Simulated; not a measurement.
## Simulated STM of 1T-SiSSe on Au(111)

What would an STM show on 1T-SiSSe on Au(111) at several biases?

Calculated with an electronic-structure code; plane-wave DFT, PBE-D3(BJ), built-in PAW, in the first sound run; inputs show where later runs differ.

## Step 1: Set-up

The cell holds 25 atoms: 16 Au, 3 Se, 3 Si and 3 S. Its edges and angles: a = 5.898 Å, b = 5.898 Å, c = 28.990 Å, α = 90.0°, β = 90.0°, γ = 120.0°. Vacuum lies along c.

## Step 2: Relaxing the slab

The structure is relaxed first, because levels and dipoles at a surface follow the positions of the outer atoms.

Input file input.yaml:

```yaml
crystal:
  lattice:
    - [5.8976329998, 0.0, 0.0]
    - [-2.9488164999, 5.1075, 0.0]
    - [0.0, 0.0, 28.9904106925]
  atoms:
    - { symbol: Au, position: [0.0, 0.0, 0.2932003996] }
    - { symbol: Au, position: [0.0, 0.5, 0.2932003996] }
    - { symbol: Au, position: [0.5, 0.0, 0.2932003996] }
    - { symbol: Au, position: [0.5, 0.5, 0.2932003996] }
    - { symbol: Au, position: [0.33333333, 0.16666667, 0.3744544778] }
    - { symbol: Au, position: [0.33333333, 0.66666667, 0.3744544778] }
    - { symbol: Au, position: [0.83333333, 0.16666667, 0.3744544778] }
    - { symbol: Au, position: [0.83333333, 0.66666667, 0.3744544778] }
    - { symbol: Au, position: [0.16666667, 0.33333333, 0.4557085561] }
    - { symbol: Au, position: [0.16666667, 0.83333333, 0.4557085561] }
    - { symbol: Au, position: [0.66666667, 0.33333333, 0.4557085561] }
    - { symbol: Au, position: [0.66666667, 0.83333333, 0.4557085561] }
    - { symbol: Au, position: [0.0, 0.0, 0.5369626343] }
    - { symbol: Au, position: [0.0, 0.5, 0.5369626343] }
    - { symbol: Au, position: [0.5, 0.0, 0.5369626343] }
    - { symbol: Au, position: [0.5, 0.5, 0.5369626343] }
    - { symbol: Se, position: [0.5, 0.5, 0.6404451283] }
    - { symbol: Se, position: [0.83333333, 0.16666667, 0.6404451283] }
    - { symbol: Se, position: [0.16666667, 0.83333334, 0.6404451283] }
    - { symbol: Si, position: [0.5, 0.16666667, 0.6759470816] }
    - { symbol: Si, position: [0.83333333, 0.83333334, 0.6759470816] }
    - { symbol: Si, position: [0.16666667, 0.5, 0.6759470816] }
    - { symbol: S, position: [0.5, 0.83333334, 0.7067996004] }
    - { symbol: S, position: [0.83333333, 0.5, 0.7067996004] }
    - { symbol: S, position: [0.16666667, 0.16666667, 0.7067996004] }
kpoints:
  mp_grid: { grid: [6, 6, 1] }
hamiltonian:
  xc: pbe
  dispersion: d3bj
scf:
  occupations: { method: fermi_dirac, width: 0.1 }
  convergence: { dr2_threshold: 1.0e-08 }
efield:
  axis: 3
  dipole_correction: true
  ramp_position: 0.97
  ramp_width: 0.06
relax:
  f_tol: 0.015
  max_steps: 90
  constraints: [{ sites: [0, 1, 2, 3, 4, 5, 6, 7] }]
output:
  write_potential: true
  write_density: true
  volumetric_format: npy
```

Started as:

```
dft run input.yaml --threads 4 --pin off --max-ram 12288MiB --backend cpu --events-out ev --progress --plain --runs-dir out
```

Numbers of over 12 decimals in the logs are rounded to 6 here.

The program printed:

```text
Engine: dft, aarch64-unknown-linux-gnu
Pseudopotentials: kind: paw
Pseudopotential: Au, paw, valence charge 19, recommended cutoff 420 eV (normal), Au.paw
Pseudopotential: Se, paw, valence charge 16, recommended cutoff 420 eV (normal), Se.paw
Pseudopotential: Si, paw, valence charge 4, recommended cutoff 420 eV (normal), Si.paw
Pseudopotential: S, paw, valence charge 6, recommended cutoff 420 eV (normal), S.paw
Functional definition: PBE
  parameter kappa = 0.804
  parameter beta = 0.066725
  exchange = pbe_x(kappa = kappa, mu = beta*pi^2/3)
  correlation = pbe_c(beta = beta)
Crystal: 25 atoms, lattice volume = 873.254 Å³
Basis set: ecut = 420 eV, 16945 PW (Γ), exchange–correlation on 80×80×400 points (8 copies of the dense FFT grid, shifted against one another)
Bands: 230, of which v1, the nominal top of the filled ones, is band 191 counted from 1 (190 counted from 0)
Symmetry: 3 space group operations
Space group: P3 (ITA 143), of the structure as read, at distance tolerance 9.6e-5 Å
k-points: 8 of 36 (time reversal used)
Non-local potential: Au, projectors of the file, l = 0: 3, l = 1: 2, l = 2: 2, l = 3: 1
Non-local potential: Se, projectors of the file, l = 0: 2, l = 1: 2, l = 2: 3, l = 3: 1
Non-local potential: Si, projectors of the file, l = 0: 2, l = 1: 2, l = 2: 2
Non-local potential: S, projectors of the file, l = 0: 2, l = 1: 2, l = 2: 2
PAW form: soft (Blöchl's): semilocal exchange-correlation on the pseudo side does not see the compensation charge
PAW one-centre angular grid: Au, 590 points (default); XC on 64 Gauss nodes
PAW one-centre angular grid: Se, 590 points (default); XC on 64 Gauss nodes
PAW one-centre angular grid: Si, 110 points (default); XC on 64 Gauss nodes
PAW one-centre angular grid: S, 110 points (default); XC on 64 Gauss nodes
Initial density: superposition of atomic densities (neutral atoms: chi_scale 0, normalization atom), corrected by the library's trained network
Initial wavefunctions: pseudopotential atomic-orbital guess
Functional: x = pbe(κ = 0.804, μ = 0.219515), c = pbe(β = 0.066725)
SCF iter   1: F=—  HF=-231415.470025 eV  |F-HF|=—  |Δ(HF+E_count)|=         —  Δρ=3.27e-3  dr2=1.97e0  ethr=1.77e-3  p=0.092 e·Å  D=1.91e-2 V/Å  ΔV_dip=-0.55 eV  dr2_dipole=6.06e-1  V_vac-E_F(+/−)=4.07/4.63 eV  ⟨swp⟩=7.8  Hψ=8707  notcnv=0  defer=133
efield: sawtooth ramp at fractional position 0.9700 (set: `efield.ramp_position`, or a place that a band, a saddle search or an elastic batch's reference lends), width 0.0600; the density the first Hamiltonian is built on has a dipole p = 0.092 e·Å; the dipole correction subtracts the counter field D = 1.91e-2 V/Å, which shifts the + side's vacuum level by -0.55 eV against the − side's; the planar-averaged density in the ramp window peaks in size at 2.8e-5 e/Å³
preconditioner: auto → LDOS  [metal: Δε(μ)=0.077 eV  Ē_g=8.822 eV  σ=0.100 eV  W_gap=0.19  n_scr=188 (ndim 8)  ℏωp=18.8 eV  f_vac=0.478  D(μ)=6.96/eV (n_scr^D=10)  β→1.0]
SCF iter   2: F=—  HF=-231415.416404 eV  |F-HF|=—  |Δ(HF+E_count)|=   5.36e-2  Δρ=2.18e-3  dr2=2.15e-1  ethr=5.16e-4  p=0.066 e·Å  D=1.36e-2 V/Å  ΔV_dip=-0.40 eV  dr2_dipole=1.99e-5  V_vac-E_F(+/−)=4.75/5.14 eV  ⟨swp⟩=2.9  Hψ=2454  notcnv=0  defer=170
SCF iter   3: F=—  HF=-231415.387878 eV  |F-HF|=—  |Δ(HF+E_count)|=   2.85e-2  Δρ=8.71e-4  dr2=2.48e-2  ethr=5.63e-5  p=0.106 e·Å  D=2.20e-2 V/Å  ΔV_dip=-0.64 eV  dr2_dipole=3.77e-5  V_vac-E_F(+/−)=4.40/5.04 eV  ⟨swp⟩=2.5  Hψ=2666  notcnv=0  defer=170
SCF iter   4: F=—  HF=-231415.383103 eV  |F-HF|=—  |Δ(HF+E_count)|=   4.77e-3  Δρ=1.60e-4  dr2=5.27e-4  ethr=6.49e-6  p=0.097 e·Å  D=2.02e-2 V/Å  ΔV_dip=-0.58 eV  dr2_dipole=7.87e-5  V_vac-E_F(+/−)=4.49/5.08 eV  ⟨swp⟩=3.0  Hψ=2743  notcnv=0  defer=170
SCF iter   5: F=—  HF=-231415.383048 eV  |F-HF|=—  |Δ(HF+E_count)|=   5.55e-5  Δρ=4.41e-5  dr2=3.81e-5  ethr=1.38e-7  p=0.099 e·Å  D=2.06e-2 V/Å  ΔV_dip=-0.60 eV  dr2_dipole=2.75e-6  V_vac-E_F(+/−)=4.49/5.08 eV  ⟨swp⟩=3.0  Hψ=3261  notcnv=0  defer=170
SCF iter   6: F=—  HF=-231415.382987 eV  |F-HF|=—  |Δ(HF+E_count)|=   6.11e-5  Δρ=1.87e-5  dr2=5.13e-6  ethr=9.96e-9  p=0.100 e·Å  D=2.07e-2 V/Å  ΔV_dip=-0.60 eV  dr2_dipole=7.79e-8  V_vac-E_F(+/−)=4.49/5.09 eV  ⟨swp⟩=2.0  Hψ=2574  notcnv=0  defer=170
SCF iter   7: F=—  HF=-231415.382838 eV  |F-HF|=—  |Δ(HF+E_count)|=   1.49e-4  Δρ=5.39e-6  dr2=6.57e-7  ethr=1.34e-9  p=0.100 e·Å  D=2.07e-2 V/Å  ΔV_dip=-0.60 eV  dr2_dipole=3.27e-8  V_vac-E_F(+/−)=4.49/5.09 eV  ⟨swp⟩=2.0  Hψ=2708  notcnv=0  defer=166
SCF iter   8: F=—  HF=-231415.382838 eV  |F-HF|=—  |Δ(HF+E_count)|=   1.97e-7  Δρ=1.63e-6  dr2=4.99e-8  ethr=1.72e-10  p=0.100 e·Å  D=2.08e-2 V/Å  ΔV_dip=-0.60 eV  dr2_dipole=1.08e-8  V_vac-E_F(+/−)=4.49/5.09 eV  ⟨swp⟩=2.0  Hψ=2591  notcnv=0  defer=166
SCF iter   9: F=-231415.382838 eV  HF=-231415.382838 eV  |F-HF|=8.50e-9  |Δ(HF+E_count)|=   6.32e-8  Δρ=5.20e-7  dr2=6.54e-9  ethr=2.62e-12  p=0.100 e·Å  D=2.08e-2 V/Å  ΔV_dip=-0.60 eV  dr2_dipole=2.98e-10  V_vac-E_F(+/−)=4.49/5.09 eV  ⟨swp⟩=10.0  Hψ=11993  notcnv=0
SCF 1 converged in 9 iterations: F = -231415.382838 eV  dr2 = 6.54e-9
  greatest PAW one-centre occupation: 1.000 electrons in one spin orbital (limit 2), on the Au atom at site 15 (counted from 0), in its partial waves of l = 0
relax step   1: F+E_penalty+E_count = -231415.38283807 eV  Δ(F+E_penalty+E_count) = +0.000e0 eV  max|allowed force component| = 6.627e0 eV/Å  Δτ_max = 0.0000 Å  (9 SCF iters, accepted)
Initial density: handed on by an earlier stage of this run
Initial wavefunctions: those handed on with the density
iter 1 solved again at ethr=1.40e-4 eV; its pass at ethr=3.10e-3 eV (dr2=5.35e-1 eV) is discarded
SCF iter   1: F=—  HF=-231420.554319 eV  |F-HF|=—  |Δ(HF+E_count)|=         —  Δρ=6.01e-3  dr2=5.37e-1  ethr=1.40e-4  p=0.100 e·Å  D=2.08e-2 V/Å  ΔV_dip=-0.60 eV  dr2_dipole=1.28e-1  V_vac-E_F(+/−)=4.53/5.13 eV  ⟨swp⟩=1.0  Hψ=7677  notcnv=0  defer=167
efield: sawtooth ramp at fractional position 0.9700 (set: `efield.ramp_position`, or a place that a band, a saddle search or an elastic batch's reference lends), width 0.0600; the density the first Hamiltonian is built on has a dipole p = 0.100 e·Å; the dipole correction subtracts the counter field D = 2.08e-2 V/Å, which shifts the + side's vacuum level by -0.60 eV against the − side's; the planar-averaged density in the ramp window peaks in size at 2.9e-6 e/Å³
preconditioner: auto → LDOS  [metal: Δε(μ)=0.154 eV  Ē_g=8.828 eV  σ=0.100 eV  W_gap=0.36  n_scr=188 (ndim 8)  ℏωp=18.8 eV  f_vac=0.474  D(μ)=6.66/eV (n_scr^D=10)  β→1.0]
[...]
SCF iter   3: F=—  HF=-231422.701797 eV  |F-HF|=—  |Δ(HF+E_count)|=   3.12e-4  Δρ=1.84e-4  dr2=7.60e-4  ethr=7.37e-7  p=0.024 e·Å  D=4.94e-3 V/Å  ΔV_dip=-0.14 eV  dr2_dipole=7.47e-5  V_vac-E_F(+/−)=5.00/5.14 eV  ⟨swp⟩=2.1  Hψ=3080  notcnv=0  defer=177
SCF iter   4: F=—  HF=-231422.701623 eV  |F-HF|=—  |Δ(HF+E_count)|=   1.75e-4  Δρ=4.87e-5  dr2=4.08e-5  ethr=1.99e-7  p=0.022 e·Å  D=4.66e-3 V/Å  ΔV_dip=-0.14 eV  dr2_dipole=9.68e-7  V_vac-E_F(+/−)=5.00/5.14 eV  ⟨swp⟩=2.0  Hψ=2561  notcnv=0  defer=177
SCF iter   5: F=—  HF=-231422.701656 eV  |F-HF|=—  |Δ(HF+E_count)|=   3.30e-5  Δρ=1.82e-5  dr2=7.88e-6  ethr=1.07e-8  p=0.022 e·Å  D=4.58e-3 V/Å  ΔV_dip=-0.13 eV  dr2_dipole=4.84e-9  V_vac-E_F(+/−)=5.01/5.14 eV  ⟨swp⟩=2.4  Hψ=2821  notcnv=0  defer=177
SCF iter   6: F=—  HF=-231422.701455 eV  |F-HF|=—  |Δ(HF+E_count)|=   2.01e-4  Δρ=3.72e-6  dr2=3.03e-7  ethr=2.06e-9  p=0.022 e·Å  D=4.57e-3 V/Å  ΔV_dip=-0.13 eV  dr2_dipole=4.97e-10  V_vac-E_F(+/−)=5.01/5.14 eV  ⟨swp⟩=2.0  Hψ=2863  notcnv=0  defer=177
SCF iter   7: F=—  HF=-231422.701455 eV  |F-HF|=—  |Δ(HF+E_count)|=   8.00e-9  Δρ=1.16e-6  dr2=1.57e-8  ethr=7.93e-11  p=0.022 e·Å  D=4.56e-3 V/Å  ΔV_dip=-0.13 eV  dr2_dipole=4.31e-10  V_vac-E_F(+/−)=5.01/5.14 eV  ⟨swp⟩=2.9  Hψ=2905  notcnv=0  defer=177
SCF iter   8: F=-231422.701455 eV  HF=-231422.701455 eV  |F-HF|=1.08e-9  |Δ(HF+E_count)|=   2.92e-8  Δρ=3.33e-7  dr2=2.91e-9  ethr=2.62e-12  p=0.022 e·Å  D=4.56e-3 V/Å  ΔV_dip=-0.13 eV  dr2_dipole=3.08e-11  V_vac-E_F(+/−)=5.01/5.14 eV  ⟨swp⟩=9.5  Hψ=12171  notcnv=0
SCF 6 converged in 8 iterations: F = -231422.701455 eV  dr2 = 2.91e-9
relax step   6: F+E_penalty+E_count = -231422.70145476 eV  Δ(F+E_penalty+E_count) = -4.117e-3 eV  max|allowed force component| = 1.002e-2 eV/Å  Δτ_max = 0.0439 Å  (8 SCF iters, accepted)
NSCF: frozen V_eff on 8 k-points
the band table was solved once a step of the walk had ended and its energy, with any forces and stress, was formed, with the checks that follow a solve (8056 applications of the Hamiltonian). They found nothing against the state; the energy, forces and stress were not computed again (output.eigenvalues in the input reference)
WARN: The output density's exchange-correlation potential varies sharply where the density is thin. Do not read a vacuum level from v_tot or v_xc, or from such a field of the output density. On a cell that repeats whose density bears no net charge and no dipole along the vacuum's axis use v_es (v_loc + v_h of the components); under efield.dipole_correction with no amplitude use v_es + v_field, which holds any externa [...]
SCF converged after 8 iterations
Free energy (F): -231422.701455 eV
Harris-Foulkes:  -231422.701455 eV  (|F-HF|=1.08e-9)
Internal energy: -231422.489672 eV  (E = F + TS)
E sigma→0 (E₀):  -231422.595563 eV
Entropy (-TS):   -0.211783 eV (-8.471 meV/atom)
Fermi energy:    5.648349 eV
Dipole field:    D = 0.004563 V/Å  (p = 0.022019 e·Å, saw-weighted, corrected)
Work function:   Φ+ = 5.0062 eV   Φ− = 5.1385 eV
Levels:          The Fermi level and band energies are counted from a zero that moves with the ramp; work functions are not
--- Per-component energies (eV) ---
  E_band       = -9095.075158
  E_kinetic    = 10479.248944
  E_local      = -703800.838822  (includes V_loc(G=0)·N_el)
  E_nonlocal   = -437.241743
  E_hartree    = 347456.976184
  E_xc         = -4414.854258
  E_vxc        = -5096.912275  (∫ρ·V_xc dr)
  E_paw        = -164382.649222  (= ΣΔE_a)
  E_vpaw       = -5155.142886  (= ΣTr[D̂ρ^β])
  E_aug_tail   = 0.020923  (compensation charges beyond the density's cutoff)
  E_efield     = 0.000050  (sawtooth field / dipole correction)
  E_vefield    = 1.852840  (∫n·V_field dr)
  E_ewald      = 283688.556914
  E_disp       = -11.708642  (pairwise vdW)
  E_smearing   = -0.211783  (= −TS)
  E_closure    = 0.000000  (closes the sum)
  Σ components = -231422.701455   (vs F -231422.701455, Δ=0.00e0)
--- Forces (eV/Å), atoms counted from 1 ---
  atom   1  Au     0.00058369    -0.00044637    -0.03225052
  atom   2  Au     0.00009472     0.00072868    -0.03225052
  atom   3  Au    -0.00067842    -0.00028231    -0.03225052
  atom   4  Au    -0.00000000     0.00000000    -0.00972216
  atom   5  Au    -0.00043988     0.01049936    -0.00446791
  atom   6  Au     0.00931265    -0.00486874    -0.00446791
  atom   7  Au    -0.00000000     0.00000000     0.09443370
  atom   8  Au    -0.00887278    -0.00563063    -0.00446791
  atom   9  Au    -0.00057545    -0.00003973     0.00303372
  atom  10  Au    -0.00000000    -0.00000000     0.00317212
  atom  11  Au     0.00032213    -0.00047849     0.00303372
  atom  12  Au     0.00025332     0.00051821     0.00303372
  atom  13  Au    -0.00070163    -0.00044815     0.00336837
  atom  14  Au     0.00073892    -0.00038355     0.00336837
  atom  15  Au    -0.00003729     0.00083170     0.00336837
  atom  16  Au    -0.00000000    -0.00000000     0.00124890
  atom  17  Se     0.00000000     0.00000000    -0.01001579
  atom  18  Se     0.00000000     0.00000000     0.00068719
  atom  19  Se     0.00000000    -0.00000000     0.00121805
  atom  20  Si     0.00449213    -0.00360968    -0.00023789
  atom  21  Si     0.00088001     0.00569514    -0.00023789
  atom  22  Si    -0.00537214    -0.00208546    -0.00023789
  atom  23  S     -0.00139960    -0.00065985     0.00353467
  atom  24  S      0.00012835     0.00154202     0.00353467
  atom  25  S      0.00127125    -0.00088216     0.00353467
  max |Σ_I F_I| component: 3.67e-5 eV/Å
--- Band table (eV; the first three rows and the last of 8) ---
  k-point 0: bands = [... 187 lower, 5.5168, 5.5168, 5.7365, 6.3211, 6.3211, 6.5498, 6.5918, 6.6552, ... 35 higher]
  k-point 1: bands = [... 187 lower, 4.8361, 5.4599, 5.5382, 5.5760, 5.9816, 6.1214, 6.3238, 6.6738, ... 35 higher]
  k-point 2: bands = [... 187 lower, 4.4542, 5.3830, 5.4080, 5.4848, 5.7526, 6.1315, 6.2228, 6.3124, ... 35 higher]
  k-point 7: bands = [... 187 lower, 4.1565, 4.1778, 5.1318, 5.1499, 5.2445, 5.9614, 6.0231, 6.0387, ... 35 higher]
--- Relaxed structure (6 steps of the walk, 6 accepted, 0 SCFs on fresh bases) ---
  F+E_penalty+E_count = -231422.70145476 eV   max|allowed force component| = 1.002e-2 eV/Å
  atoms:
    - { symbol: Au, position: [0, -2.294460942098348e-17, 0.2932003996] }
    - { symbol: Au, position: [0.0, 0.500000, 0.2932003996] }
    - { symbol: Au, position: [0.5, -2.294460942098348e-17, 0.2932003996] }
    - { symbol: Au, position: [0.5, 0.500000, 0.2932003996] }
    - { symbol: Au, position: [0.333333, 0.166667, 0.374454] }
    - { symbol: Au, position: [0.333333, 0.666667, 0.374454] }
    - { symbol: Au, position: [0.833333, 0.166667, 0.374454] }
    - { symbol: Au, position: [0.833333, 0.666667, 0.374454] }
    - { symbol: Au, position: [0.168308, 0.333993, 0.454070] }
    - { symbol: Au, position: [0.166667, 0.833333, 0.453534] }
    - { symbol: Au, position: [0.666007, 0.334315, 0.454070] }
    - { symbol: Au, position: [0.665685, 0.831692, 0.454070] }
    - { symbol: Au, position: [-0.000831828, -0.00101907, 0.533875] }
    - { symbol: Au, position: [0.00101907, 0.500187, 0.533875] }
    - { symbol: Au, position: [0.499813, 0.000831828, 0.533875] }
    - { symbol: Au, position: [0.5, 0.500000, 0.535344] }
    - { symbol: Se, position: [0.5, 0.500000, 0.626918] }
    - { symbol: Se, position: [0.833333, 0.166667, 0.625766] }
    - { symbol: Se, position: [0.166667, 0.833333, 0.625720] }
    - { symbol: Si, position: [0.500045, 0.164704, 0.676782] }
    - { symbol: Si, position: [0.835296, 0.835341, 0.676782] }
    - { symbol: Si, position: [0.164659, 0.499955, 0.676782] }
    - { symbol: S, position: [0.499897, 0.832560, 0.720771] }
    - { symbol: S, position: [0.832663, 0.500103, 0.720771] }
    - { symbol: S, position: [0.167440, 0.167337, 0.720771] }
```

Wall time 6.3 min (4 threads of Arm Neoverse V1, shared host); peak memory 4.2 GiB; 23 min of CPU time.

The steps of the relaxation:

```
step  energy less that of the first step (eV)  largest force component (eV/Å)
   1                                   0.0000                          6.6265
   2                                  -5.0533                          3.5024
   3                                  -7.2168                          0.6033
   4                                  -7.2771                          0.3319
   5                                  -7.3145                          0.0803
   6                                  -7.3186                          0.0100
```

The run keeps the 3 symmetry operations that it works with, so distortions that break them were not tested.

The atoms that moved most (Å):

```
atom      dx      dy      dz  length
Se19   0.000   0.000  -0.427   0.427
Se18   0.000   0.000  -0.426   0.426
 S23   0.002  -0.004   0.405   0.405
 S25   0.003   0.003   0.405   0.405
 S24  -0.004   0.001   0.405   0.405
Se17   0.000   0.000  -0.392   0.392
Au15  -0.004   0.004  -0.090   0.090
Au14   0.005   0.001  -0.090   0.090
```

This step gave:

- energy at zero smearing: -231422.5956 eV
- work function, upper face: 5.006 eV
- work function, lower face: 5.139 eV
- dipole along the normal: 0.02202 e·Å
- step between the vacuum levels: -0.1323 eV

The relaxation took 6 steps and lowered the energy by 7.3 eV; the largest force on the free atoms ends at 0.010 eV/Å.

The work function of the upper face is 5.01 eV.

(Part 1 of 3 ends here.)

[Logs are printed without paths, hosts, clocks, repeated set-up lines and the standing remarks that a program may print on its own settings, such as how far it seeks lower states.]

[Hosts, paths, dates, database ids (printed as entryN), source tags and the programs' standing remarks are cut or masked in the printed files.]
